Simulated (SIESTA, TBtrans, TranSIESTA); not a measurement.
# Green-function transport: 1 layer of Cu in Mo(110), on the host's in-plane sites, first of a series, part 2 of 4

How does the conductance change along a series of junctions, the first being 1 layer of Cu in Mo(110), on the host's in-plane sites? The current runs along the third cell vector; the first and last atoms are layers of the leads.

SIESTA 5.4.2, TranSIESTA 5.4.2 and TBtrans 5.4.2; LDA, numerical atomic orbitals (DZP), PseudoDojo norm-conserving files converted to PSML; Green functions with half-infinite leads (the session's first sound run).

So far. Step 2 (Bulk run of the lead): SIESTA lists orbital radii in bohr. The longest on the lead's atoms, 7.67 bohr, is 4.06 Å, so two such orbitals overlap up to 8.12 Å; the nearest atoms of layers two apart are 11.28 Å apart. The projectors of the pseudopotentials let the Hamiltonian reach a little farther than the overlap. Step 3 (The junction at zero bias, 14 atoms, case layers 1): The open region is not held to a fixed charge; it ends 2.5e-4 electron over neutrality, which is small.

### 4. T(E) at 0 V, 14 atoms, case layers 1

This step: LDA, numerical atomic orbitals (DZP), PseudoDojo norm-conserving files converted to PSML; open system by non-equilibrium Green functions (TBtrans 5.4.2).

With the Hamiltonian fixed, the transmission follows on an energy grid along the real axis; no further self-consistency is needed.

The input, TBT.fdf:

```
TS.Voltage 0 eV
%block TBT.k
  16 0 0 0.0
  0 18 0 0.0
  0 0 1 0.0
%endblock TBT.k
%block TBT.Contour.line
  from -1.02 eV to 1.02 eV
  delta 0.04 eV
  method mid-rule
%endblock TBT.Contour.line
TBT.T.Bulk true
TBT.DOS.Gf true
TBT.T.Eig 0
TBT.Elecs.Eta 0.0001 eV
%include DEV.fdf
```

Started as:

```console
$ OMP_NUM_THREADS=1 mpirun -n 4 tbtrans TBT.fdf > s0.tbt0.out
```

The log of the run:

```text
[set-up: chosen lines alone; mixer, timer, moment and ruler lines and repeats of a warning are left out throughout]
                           *  WELCOME TO TBtrans  *
reinit: Reading from file TBT.fdf
reinit: System Label: DEV
tbt: Number of transport k-points = 146
tbt: Electronic temperature (reference)             =  300.0000 K
tbt: No applied bias
tbt:           >> Electrodes <<
tbt: >> Left
tbt:   Chemical shift                               =    0.000000 eV
tbt:   Electronic temperature                       =  300.000000 K
tbt:   Electrode self-energy imaginary Eta          =  0.1000E-03 eV
tbt: >> Right
tbt:   Chemical shift                               =    0.000000 eV
tbt:   Electronic temperature                       =  300.000000 K
tbt:   Electrode self-energy imaginary Eta          =  0.1000E-03 eV
ts:              >> TBtrans contour <<
 Left principal cell is perfect!
 Right principal cell is perfect!
Region (6): [A]-device
  [ 5 -- 10 ]
  [ 1 -- 4 ]
  [ 5 -- 8 ]
  [ 11 -- 14 ]
  [ 8 -- 10 ]
Region (2): [TRI] device region
tbt: [memory] sum of electrode and sparse: 8.588 MB
tbt: Estimated file size of DEV.TBT.nc: 7.651 MB
[...]
Currents (ensure entire Fermi function window):
Left -> Right, V [V] / I [A]:  0.00000     V /  0.00000     A
Left -> Right, V [V] / P [W]:  0.00000     V /  0.00000     W
```

Wall time 2.3 min (4 MPI ranks of Intel Xeon Platinum 8259CL at 2.50GHz (Skylake/Cascade Lake), shared host); peak memory 0.22 GiB.

This step gave:

```yaml
transmission_at_the_fermi_level: 0.5721
open_channels_of_the_lead: 1.124
conductance: 0.5721 G₀
conductance_per_area: 6.28e14 S/m²
```

One spin. Transmission against energy, zero at the Fermi level:

| energy (eV) | transmission |
| --- | --- |
| -1.000 | 0.591 |
| -0.920 | 0.584 |
| -0.800 | 0.555 |
| -0.720 | 0.532 |
| -0.600 | 0.512 |
| -0.520 | 0.515 |
| -0.440 | 0.532 |
| -0.320 | 0.554 |
| -0.240 | 0.549 |
| -0.160 | 0.559 |
| -0.040 | 0.578 |
| 0.000 | 0.572 |
| 0.040 | 0.568 |
| 0.160 | 0.567 |
| 0.240 | 0.586 |
| 0.320 | 0.609 |
| 0.440 | 0.623 |
| 0.520 | 0.645 |
| 0.600 | 0.660 |
| 0.720 | 0.683 |
| 0.800 | 0.712 |
| 0.920 | 0.729 |
| 1.000 | 0.757 |

At the mean Fermi level; k in fractions of b1, b2. Transmission by k, the first 40 of 146 rows:

| k1 | k2 | weight | t |
| --- | --- | --- | --- |
| -0.4375 | 1.99e-17 | 0.006944 | 1.101 |
| -0.375 | 6.39e-18 | 0.006944 | 0.9985 |
| -0.3125 | 3.02e-17 | 0.006944 | 3.22e-10 |
| -0.25 | 1.67e-17 | 0.006944 | 9.73e-11 |
| -0.1875 | 3.20e-18 | 0.006944 | 0.9785 |
| -0.125 | 8.35e-18 | 0.006944 | 0.6602 |
| -0.0625 | 4.17e-18 | 0.006944 | 1.117 |
| 0 | 0 | 0.003472 | 1.163 |
| 0.5 | -3.34e-17 | 0.003472 | 1.217 |
| -0.4375 | 0.05556 | 0.006944 | 1.199 |
| -0.375 | 0.05556 | 0.006944 | 0.9985 |
| -0.3125 | 0.05556 | 0.006944 | 2.88e-9 |
| -0.25 | 0.05556 | 0.006944 | 7.52e-8 |
| -0.1875 | 0.05556 | 0.006944 | 1.77e-10 |
| -0.125 | 0.05556 | 0.006944 | 0.9283 |
| -0.0625 | 0.05556 | 0.006944 | 0.847 |
| 0 | 0.05556 | 0.006944 | 1.088 |
| 0.0625 | 0.05556 | 0.006944 | 1.126 |
| 0.125 | 0.05556 | 0.006944 | 1.085 |
| 0.1875 | 0.05556 | 0.006944 | 0.9961 |
| 0.25 | 0.05556 | 0.006944 | 0.8818 |
| 0.3125 | 0.05556 | 0.006944 | 1.17e-10 |
| 0.375 | 0.05556 | 0.006944 | 6.82e-10 |
| 0.4375 | 0.05556 | 0.006944 | 1.084 |
| 0.5 | 0.05556 | 0.006944 | 1.27 |
| -0.4375 | 0.1111 | 0.006944 | 1.389 |
| -0.375 | 0.1111 | 0.006944 | 3.24e-8 |
| -0.3125 | 0.1111 | 0.006944 | 2.05e-9 |
| -0.25 | 0.1111 | 0.006944 | 7.50e-10 |
| -0.1875 | 0.1111 | 0.006944 | 1.33e-9 |
| -0.125 | 0.1111 | 0.006944 | 0.07403 |
| -0.0625 | 0.1111 | 0.006944 | 1.09 |
| 0 | 0.1111 | 0.006944 | 0.7298 |
| 0.0625 | 0.1111 | 0.006944 | 0.4599 |
| 0.125 | 0.1111 | 0.006944 | 0.9841 |
| 0.1875 | 0.1111 | 0.006944 | 0.917 |
| 0.25 | 0.1111 | 0.006944 | 0.9982 |
| 0.3125 | 0.1111 | 0.006944 | 0.7495 |
| 0.375 | 0.1111 | 0.006944 | 0.06403 |
| 0.4375 | 0.1111 | 0.006944 | 0.0338 |

Mulliken DOS an atom, one spin over height of the atomic layer and energy from the Fermi level.

Ten even steps from '_' (0.14 states/eV) to '@' (1.85 states/eV), each cell a mean:
```
----__------
----__------
::::__::::::
::::__::::::
::::__::::::
....__....::
....__....::
....__....::
....__......
__..__..__..
__..__..____
__..__..__..
__..__..____
____________
__..__..____
::@@##@@::..
____________
__..__..____
____________
__..__..____
__..__..____
....__....__
```
Columns: height of the atomic layer (Å) from 10.1 to 20.7 (not evenly spaced); rows upwards: energy from the Fermi level (eV) from -1 to 1.

One spin. Open channels of the lead against energy, zero at the Fermi level:

energy (eV), open channels of the lead and a bar from the least value:
```
   -1.000       1.19 ######
   -0.920       1.21 #######
   -0.880       1.22 #######
   -0.800       1.13 ####
   -0.720       1.10 ###
   -0.640       1.06 ##
   -0.600       1.04 #
   -0.520       1.01 
   -0.440       1.03 #
   -0.360       1.03 #
   -0.320       1.04 #
   -0.240       1.01 
   -0.160       1.15 ####
   -0.120       1.18 ######
   -0.040       1.14 ####
    0.000       1.12 ####
    0.040       1.11 ###
    0.120       1.12 ####
    0.160       1.30 #########
    0.240       1.39 ############
    0.320       1.51 ################
    0.360       1.53 #################
    0.440       1.56 ##################
    0.520       1.63 ####################
    0.600       1.69 ######################
    0.640       1.68 ######################
    0.720       1.76 ########################
    0.800       1.78 #########################
    0.880       1.88 ############################
    0.920       1.91 #############################
    1.000       1.94 ##############################
```

One spin; device region. The density of states, device by energy, zero at the Fermi level; read off at these points:

| energy (eV) | density of states, device (states/eV) |
| --- | --- |
| -1.000 | 1.80 |
| -0.920 | 1.75 |
| -0.880 | 1.63 |
| -0.800 | 1.57 |
| -0.760 | 2.54 |
| -0.720 | 1.53 |
| -0.640 | 1.18 |
| -0.600 | 1.82 |
| -0.520 | 1.64 |
| -0.440 | 1.26 |
| -0.400 | 13.3 |
| -0.360 | 1.22 |
| -0.320 | 1.83 |
| -0.240 | 1.34 |
| -0.160 | 1.53 |
| -0.120 | 1.85 |
| -0.040 | 1.81 |
| 0.000 | 1.62 |
| 0.040 | 1.71 |
| 0.120 | 1.64 |
| 0.160 | 1.71 |
| 0.240 | 2.07 |
| 0.320 | 2.37 |
| 0.360 | 2.39 |
| 0.440 | 2.62 |
| 0.520 | 2.60 |
| 0.600 | 3.33 |
| 0.640 | 2.88 |
| 0.720 | 3.07 |
| 0.800 | 3.22 |
| 0.880 | 3.77 |
| 0.920 | 3.71 |
| 1.000 | 4.17 |

The conductance is 0.572 G0. By hand: With G0 = 2e²/h = 77.48 µS, G = 0.572 × 77.48 µS = 44.3 µS, a resistance of 22.6 kΩ a cell. Per area that is a resistance of 0.00159 Ω µm², or 0.784 fΩ m² once the contact resistance of the lead's 1.127 channels (thermal mean) is taken off.

### 5. Self-consistent junction, 0 V, 14 atoms, case layers 2

This step: LDA, numerical atomic orbitals (DZP), PseudoDojo norm-conserving files converted to PSML; open system by non-equilibrium Green functions (TranSIESTA 5.4.2).

System of this step: 2 layers of Cu in Mo(110), on the host's in-plane sites. The cell holds 14 atoms: 12 Mo and 2 Cu. Cell: a = 3.160 Å, b = 2.737 Å, c = 30.229 Å, α = 90.0°, β = 90.0°, γ = 54.7°. Regions: left electrode layer, 4 atoms (4 Mo); scattering region, 6 atoms (4 Mo and 2 Cu); right electrode layer, 4 atoms (4 Mo). The structure's axis is c.

Changed here: layers 2.

The input, DEV.fdf:

```
SystemLabel DEV
NumberOfAtoms 14
NumberOfSpecies 2
%block ChemicalSpeciesLabel
  1 42 Mo
  2 29 Cu
%endblock ChemicalSpeciesLabel
LatticeConstant 1.0 Ang
%block LatticeVectors
  3.160000 0.000000 0.000000
  1.580000 2.234457 0.000000
  0.000000 0.000000 30.228680
%endblock LatticeVectors
AtomicCoordinatesFormat Ang
%block AtomicCoordinatesAndAtomicSpecies
  0.000000 0.000000 1.117229 1
  1.580000 0.000000 3.351686 1
  0.000000 0.000000 5.586144 1
  1.580000 0.000000 7.820601 1
  0.000000 0.000000 10.055058 1
  1.580000 0.000000 12.289516 1
  0.000000 0.000000 14.260542 2
  1.580000 0.000000 15.968138 2
  0.000000 0.000000 17.939164 1
  1.580000 0.000000 20.173622 1
  0.000000 0.000000 22.408079 1
  1.580000 0.000000 24.642536 1
  0.000000 0.000000 26.876994 1
  1.580000 0.000000 29.111451 1
%endblock AtomicCoordinatesAndAtomicSpecies
XC.Functional LDA
XC.Authors PW92
PAO.BasisSize DZP
PAO.EnergyShift 0.01 Ry
PAO.SplitNorm 0.15
Mesh.Cutoff 300 Ry
ElectronicTemperature 300 K
Spin non-polarized
MaxSCFIterations 200
SCF.MustConverge true
SCF.DM.Tolerance 0.002
SCF.H.Tolerance 0.03 eV
TS.SCF.DM.Tolerance 0.0001
TS.SCF.H.Tolerance 2.205e-04 Ry
SCF.Mixer.Method Pulay
SCF.Mixer.Weight 0.05
SCF.Mixer.History 10
WriteMullikenPop 1
%block kgrid.MonkhorstPack
  8 0 0 0.0
  0 10 0 0.0
  0 0 2 0.0
%endblock kgrid.MonkhorstPack
%block TS.Elecs
  Left
  Right
%endblock TS.Elecs
%block TS.Elec.Left
  HS ELEC.TSHS
  DM-init bulk
  chemical-potential Left
  semi-inf-direction -A3
  electrode-position 1
  bulk true
  Eta 0.0001 eV
  Out-of-core true
  tbt.Out-of-core false
%endblock TS.Elec.Left
%block TS.Elec.Right
  HS ELEC.TSHS
  DM-init bulk
  chemical-potential Right
  semi-inf-direction +A3
  electrode-position end -1
  bulk true
  Eta 0.0001 eV
  Out-of-core true
  tbt.Out-of-core false
%endblock TS.Elec.Right
%block TS.ChemPots
  Left
  Right
%endblock TS.ChemPots
%block TS.ChemPot.Left
  mu V/2
  contour.eq
    begin
      C-Left
      T-Left
    end
%endblock TS.ChemPot.Left
%block TS.Contour.C-Left
  part circle
  from -130.0 eV + V/2 to -10 kT + V/2
  points 40
  method g-legendre
%endblock TS.Contour.C-Left
%block TS.Contour.T-Left
  part tail
  from prev to inf
  points 10
  method g-fermi
%endblock TS.Contour.T-Left
%block TS.ChemPot.Right
  mu -V/2
  contour.eq
    begin
      C-Right
      T-Right
    end
%endblock TS.ChemPot.Right
%block TS.Contour.C-Right
  part circle
  from -130.0 eV - V/2 to -10 kT - V/2
  points 40
  method g-legendre
%endblock TS.Contour.C-Right
%block TS.Contour.T-Right
  part tail
  from prev to inf
  points 10
  method g-fermi
%endblock TS.Contour.T-Right
TS.Elecs.Neglect.Principal true
TS.Contours.Eq.Pole 2.5 eV
%block TS.Contours.nEq
  neq
%endblock TS.Contours.nEq
%block TS.Contour.nEq.neq
  part line
  from -|V|/2 - 5 kT to |V|/2 + 5 kT
  delta 0.02 eV
  method mid-rule
%endblock TS.Contour.nEq.neq
Diag.ParallelOverK true
SaveElectrostaticPotential true
DM.UseSaveDM true
SolutionMethod transiesta
TS.Voltage 0 eV
TS.SCF.dQ.Converge false
TS.Contours.nEq.Eta 0.005 eV
```

Started as:

```console
$ OMP_NUM_THREADS=1 mpirun -n 4 siesta DEV.fdf > s1.scf0.out
```

The log of the run:

```text
[...]
initatomlists: Number of atoms, orbitals, and projectors:     14   266   252
siesta: k-grid: Number of k-points = 93
ts: Voltage                                         =    0.0000 Volts
Attempting to read DM, EDM from TSDE file... Failed...
Attempting to read DM from file... Failed...
InitMesh: MESH = 32 x 30 x 324 = 311040
[...]
iscf     Eharris(eV)        E_KS(eV)     FreeEng(eV)     dDmax    Ef(eV) dHmax(eV)
[...]
ts-scf:   19   -39940.903385   -39940.900385   -39940.900385  0.000047 -4.791680  0.004263
[...]
ts-scf:   21   -39940.900204   -39940.901648   -39940.901648  0.000059 -4.791680  0.003160
ts-q:    93.075    55.066     0.929    55.066     0.929 -0.165E-03
ts-scf:   22   -39940.904599   -39940.903144   -39940.903144  0.000057 -4.791680  0.001057
[...]
SCF Convergence by DM+H criterion
max |DM_out - DM_in|         :     0.0000566395
max |H_out - H_in|      (eV) :     0.0010573382
     Q(TS) - Q(dev)          :    -0.0001651876
SCF cycle converged after 22 iterations
Total charge                  [Q]  :    205.99983
Excess charge                [dQ]  : -1.65188E-04
siesta:         Total =  -33276.013999
siesta:         Fermi =      -4.791680
Job completed
```

Run time: 7.6 min. Hardware: 4 MPI ranks; peak memory 1.1 GiB.

The open region is not held to a fixed charge; it ends 1.6e-4 electron under neutrality, which is small.

### 6. Transmission at zero bias, 14 atoms, case layers 2

This step: LDA, numerical atomic orbitals (DZP), PseudoDojo norm-conserving files converted to PSML; open system by non-equilibrium Green functions (TBtrans 5.4.2).

TBT.fdf is that of step 4.

Started as:

```console
$ OMP_NUM_THREADS=1 mpirun -n 4 tbtrans TBT.fdf > s1.tbt0.out
```

The log of the run:

```text
[set-up: chosen lines alone; mixer, timer, moment and ruler lines and repeats of a warning are left out throughout]
                           *  WELCOME TO TBtrans  *
reinit: Reading from file TBT.fdf
reinit: System Label: DEV
tbt: Number of transport k-points = 146
tbt: Electronic temperature (reference)             =  300.0000 K
tbt: No applied bias
tbt:           >> Electrodes <<
tbt: >> Left
tbt:   Chemical shift                               =    0.000000 eV
tbt:   Electronic temperature                       =  300.000000 K
[...]
tbt:   Chemical shift                               =    0.000000 eV
tbt:   Electronic temperature                       =  300.000000 K
tbt:   Electrode self-energy imaginary Eta          =  0.1000E-03 eV
ts:              >> TBtrans contour <<
 Left principal cell is perfect!
 Right principal cell is perfect!
Region (6): [A]-device
  [ 5 -- 10 ]
  [ 1 -- 4 ]
  [ 5 -- 8 ]
  [ 11 -- 14 ]
  [ 7 -- 10 ]
Region (2): [TRI] device region
tbt: [memory] sum of electrode and sparse: 8.452 MB
tbt: Estimated file size of DEV.TBT.nc: 7.651 MB
[...]
Currents (ensure entire Fermi function window):
Left -> Right, V [V] / I [A]:  0.00000     V /  0.00000     A
Left -> Right, V [V] / P [W]:  0.00000     V /  0.00000     W
```

It took 90 s on 4 MPI ranks; peak memory 0.22 GiB.

One spin. Table of transmission by energy, zero at the Fermi level:

| energy (eV) | transmission |
| --- | --- |
| -1.000 | 0.461 |
| -0.920 | 0.441 |
| -0.800 | 0.399 |
| -0.720 | 0.396 |
| -0.600 | 0.372 |
| -0.520 | 0.342 |
| -0.440 | 0.350 |
| -0.360 | 0.357 |
| -0.320 | 0.356 |
| -0.240 | 0.341 |
| -0.160 | 0.352 |
| -0.040 | 0.358 |
| 0.000 | 0.357 |
| 0.040 | 0.358 |
| 0.160 | 0.376 |
| 0.240 | 0.371 |
| 0.320 | 0.392 |
| 0.440 | 0.420 |
| 0.520 | 0.427 |
| 0.600 | 0.433 |
| 0.720 | 0.448 |
| 0.800 | 0.456 |
| 0.840 | 0.466 |
| 0.920 | 0.447 |
| 1.000 | 0.447 |

The conductance is 0.357 G0, 0.62 times that of the case layers 1. Per area that is a resistance of 0.00255 Ω µm², or 1.74 fΩ m² once the contact resistance of the lead's 1.127 channels (thermal mean) is taken off.

### 7. Self-consistent junction, 0 V, 16 atoms, case layers 3

This step: LDA, numerical atomic orbitals (DZP), PseudoDojo norm-conserving files converted to PSML; open system by non-equilibrium Green functions (TranSIESTA 5.4.2).

System of this step: 3 layers of Cu in Mo(110), on the host's in-plane sites. The cell holds 16 atoms: 13 Mo and 3 Cu. Its edges and angles: a = 3.160 Å, b = 2.737 Å, c = 34.171 Å, α = 90.0°, β = 90.0°, γ = 54.7°. Regions: left electrode layer, 4 atoms (4 Mo); scattering region, 8 atoms (5 Mo and 3 Cu); right electrode layer, 4 atoms (4 Mo). The structure's axis is c.

Changed here: layers 3.

DEV.fdf: that of step 5 with these lines changed.

```diff
@@ -1,3 +1,3 @@
 SystemLabel DEV
-NumberOfAtoms 14
+NumberOfAtoms 16
 NumberOfSpecies 2
@@ -11,3 +11,3 @@
   1.580000 2.234457 0.000000
-  0.000000 0.000000 30.228680
+  0.000000 0.000000 34.170733
 %endblock LatticeVectors
@@ -23,8 +23,10 @@
   1.580000 0.000000 15.968138 2
-  0.000000 0.000000 17.939164 1
-  1.580000 0.000000 20.173622 1
-  0.000000 0.000000 22.408079 1
-  1.580000 0.000000 24.642536 1
-  0.000000 0.000000 26.876994 1
-  1.580000 0.000000 29.111451 1
+  0.000000 0.000000 17.675733 2
+  1.580000 0.000000 19.646760 1
+  0.000000 0.000000 21.881217 1
+  1.580000 0.000000 24.115675 1
+  0.000000 0.000000 26.350132 1
+  1.580000 0.000000 28.584589 1
+  0.000000 0.000000 30.819047 1
+  1.580000 0.000000 33.053504 1
 %endblock AtomicCoordinatesAndAtomicSpecies
```

Started as:

```console
$ OMP_NUM_THREADS=1 mpirun -n 4 siesta DEV.fdf > s2.scf0.out
```

The log of the run:

```text
[...]
initatomlists: Number of atoms, orbitals, and projectors:     16   304   288
siesta: k-grid: Number of k-points = 93
ts: Voltage                                         =    0.0000 Volts
Attempting to read DM, EDM from TSDE file... Failed...
Attempting to read DM from file... Failed...
InitMesh: MESH = 32 x 30 x 384 = 368640
[...]
iscf     Eharris(eV)        E_KS(eV)     FreeEng(eV)     dDmax    Ef(eV) dHmax(eV)
[...]
ts-scf:   25   -47008.996680   -47009.007677   -47009.007677  0.000105 -4.778135  0.024008
[...]
ts-scf:   27   -47009.010540   -47009.016310   -47009.016310  0.000096 -4.778135  0.008281
ts-q:   126.076    55.066     0.929    55.066     0.930  0.515E-03
ts-scf:   28   -47009.010080   -47009.013295   -47009.013295  0.000073 -4.778135  0.001168
[...]
SCF Convergence by DM+H criterion
max |DM_out - DM_in|         :     0.0000727423
max |H_out - H_in|      (eV) :     0.0011676907
     Q(TS) - Q(dev)          :     0.0005147198
SCF cycle converged after 28 iterations
Total charge                  [Q]  :    239.00051
Excess charge                [dQ]  :  5.14720E-04
siesta:         Total =  -40344.124150
siesta:         Fermi =      -4.778135
Job completed
```

Elapsed: 8 min, on 4 MPI ranks; peak memory 1.2 GiB.

The open region is not held to a fixed charge; it ends 5.2e-4 electron over neutrality, which is small.

### 8. T(E) at 0 V, 16 atoms, case layers 3

This step: LDA, numerical atomic orbitals (DZP), PseudoDojo norm-conserving files converted to PSML; open system by non-equilibrium Green functions (TBtrans 5.4.2).

TBT.fdf is that of step 6.

Started as:

```console
$ OMP_NUM_THREADS=1 mpirun -n 4 tbtrans TBT.fdf > s2.tbt0.out
```

The log of the run:

```text
[set-up: chosen lines alone; mixer, timer, moment and ruler lines and repeats of a warning are left out throughout]
                           *  WELCOME TO TBtrans  *
reinit: Reading from file TBT.fdf
reinit: System Label: DEV
tbt: Number of transport k-points = 146
tbt: Electronic temperature (reference)             =  300.0000 K
tbt: No applied bias
tbt:           >> Electrodes <<
tbt: >> Left
tbt:   Chemical shift                               =    0.000000 eV
tbt:   Electronic temperature                       =  300.000000 K
[...]
tbt:   Electronic temperature                       =  300.000000 K
tbt:   Electrode self-energy imaginary Eta          =  0.1000E-03 eV
ts:              >> TBtrans contour <<
 Left principal cell is perfect!
 Right principal cell is perfect!
Region (8): [A]-device
  [ 5 -- 12 ]
  [ 1 -- 4 ]
  [ 5 -- 8 ]
  [ 13 -- 16 ]
  [ 10 -- 12 ]
Region (3): [TRI] device region
tbt: [memory] sum of electrode and sparse: 9.199 MB
tbt: Estimated file size of DEV.TBT.nc: 8.730 MB
[...]
Currents (ensure entire Fermi function window):
Left -> Right, V [V] / I [A]:  0.00000     V /  0.00000     A
Left -> Right, V [V] / P [W]:  0.00000     V /  0.00000     W
```

It took 2.1 min on 4 MPI ranks; peak memory 0.22 GiB.

One spin. The transmission by energy, zero at the Fermi level:

energy (eV), transmission and a bar from the least value:
```
   -1.000      0.394 ##############
   -0.920      0.410 ###################
   -0.880      0.417 #####################
   -0.800      0.416 #####################
   -0.720      0.397 ###############
   -0.600      0.378 ##########
   -0.520      0.361 #####
   -0.440      0.363 #####
   -0.320      0.358 ####
   -0.240      0.345 
   -0.160      0.365 ######
   -0.040      0.374 ########
    0.000      0.379 ##########
    0.040      0.360 ####
    0.160      0.368 #######
    0.240      0.365 ######
    0.320      0.369 #######
    0.440      0.378 ##########
    0.520      0.408 ###################
    0.600      0.428 #########################
    0.720      0.412 ####################
    0.800      0.425 ########################
    0.880      0.446 ##############################
    0.920      0.444 #############################
    1.000      0.443 #############################
```

The conductance is 0.371 G0, 0.65 times that of the case layers 1. Per area that is a resistance of 0.00245 Ω µm², or 1.65 fΩ m² once the contact resistance of the lead's 1.127 channels (thermal mean) is taken off.

[end of part 2 of 4]

[Logs are printed without paths, hosts, clocks, repeated set-up lines and the standing remarks that a program may print on its own settings, such as how far it seeks lower states.]

[Hosts, paths, dates, database ids (printed as entryN), source tags and the programs' standing remarks are cut or masked in the printed files.]

[The hand estimate by Mott's formula is printed only where it lies within 25 % of the full integral.]
